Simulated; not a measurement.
# Calculated records

BiSb (model cell, started as NiAs type): the cell at rest. The structure is hexagonal, space group P6_3/mmc (No. 194). Conventional cell: a = 4.349 Å, b = 4.349 Å, c = 7.722 Å, α = 90.00°, β = 90.00°, γ = 120.00°. Bi has 6 Sb at 3.17 Å nearest. Sb has 6 Bi at 3.17 Å nearest. Farther neighbours are not listed. The calculation used DFT PBEsol, scalar-relativistic, plane waves, PAW, with cutoff 420 eV, 10×10×6 k-mesh, Methfessel-Paxton occupations, smearing width 0.15 eV in one of its runs. The space group after relaxation (within 0.01 Å) is P6_3/mmc and the lattice constant a is 4.349 Å. The lattice constant b is 4.349 Å and the lattice constant c is 7.722 Å. The volume per atom is 31.6 Å³. It took 3 runs, 39 s in all on 4 threads of Arm Neoverse V2, shared host (the runs of this entry). The forces vanish by symmetry and the pressure is 0.003 GPa, within the tolerances set. The cell now holds 31.63 Å³/atom. The relaxation keeps the symmetry of its start, so it says nothing on stability against lower symmetry. The structure was built from a prototype and need not be the compound's stable phase. Spin-orbit coupling is left out, which can matter for the heavy elements here. The starting cell was built on a prototype and not taken from a measurement, so the phase need not exist.

BiAs (model cell, started as wurtzite): relaxing the cell for a phonon run. The structure is hexagonal, space group P6_3mc (No. 186). The conventional cell has a = 4.979 Å, b = 4.979 Å, c = 6.260 Å, α = 90.00°, β = 90.00°, γ = 120.00°. Bi has 4 As at 2.78 to 2.90 Å nearest. Nearest to As lie 4 Bi at 2.78 to 2.90 Å. Farther neighbours are not listed. The calculation used DFT PBEsol, scalar-relativistic, plane waves, PAW, with cutoff 420 eV, 10×10×6 k-mesh, Methfessel-Paxton occupations, smearing width 0.15 eV in one of its runs. The space group after relaxation (within 0.01 Å) is P6_3mc and the lattice constant a is 4.979 Å. The lattice constant b is 4.979 Å. The lattice constant c is 6.260 Å and the volume per atom is 33.6 Å³. It took 4 runs, 1.9 min in all on 4 threads of Arm Neoverse V2, shared host (the runs of this entry). The largest force component left is 0.26 meV/Å and the pressure is 0.001 GPa, within the tolerances set. The cell now holds 33.60 Å³/atom. The relaxation keeps the symmetry of its start, so it says nothing on stability against lower symmetry. The structure was built from a prototype and need not be the compound's stable phase. Spin-orbit coupling is left out, which can matter for the heavy elements here. The starting cell was built on a prototype and not taken from a measurement, so the phase need not exist.

```xyz
4
Lattice="4.9790 0.0000 0.0000 -2.4895 4.3119 0.0000 0.0000 0.0000 6.2598" Properties=species:S:1:pos:R:3 pbc="T T T"
Bi    0.0000    2.8746   -0.2143
Bi    2.4895    1.4373    2.9156
As    0.0000    2.8746    2.5618
As    2.4895    1.4373    5.6917
```

[Logs are printed without paths, hosts, clocks, repeated set-up lines and the standing remarks that a program may print on its own settings, such as how far it seeks lower states.]

[Hosts, paths, dates, database ids (printed as entryN), source tags and the programs' standing remarks are cut or masked in the printed files.]
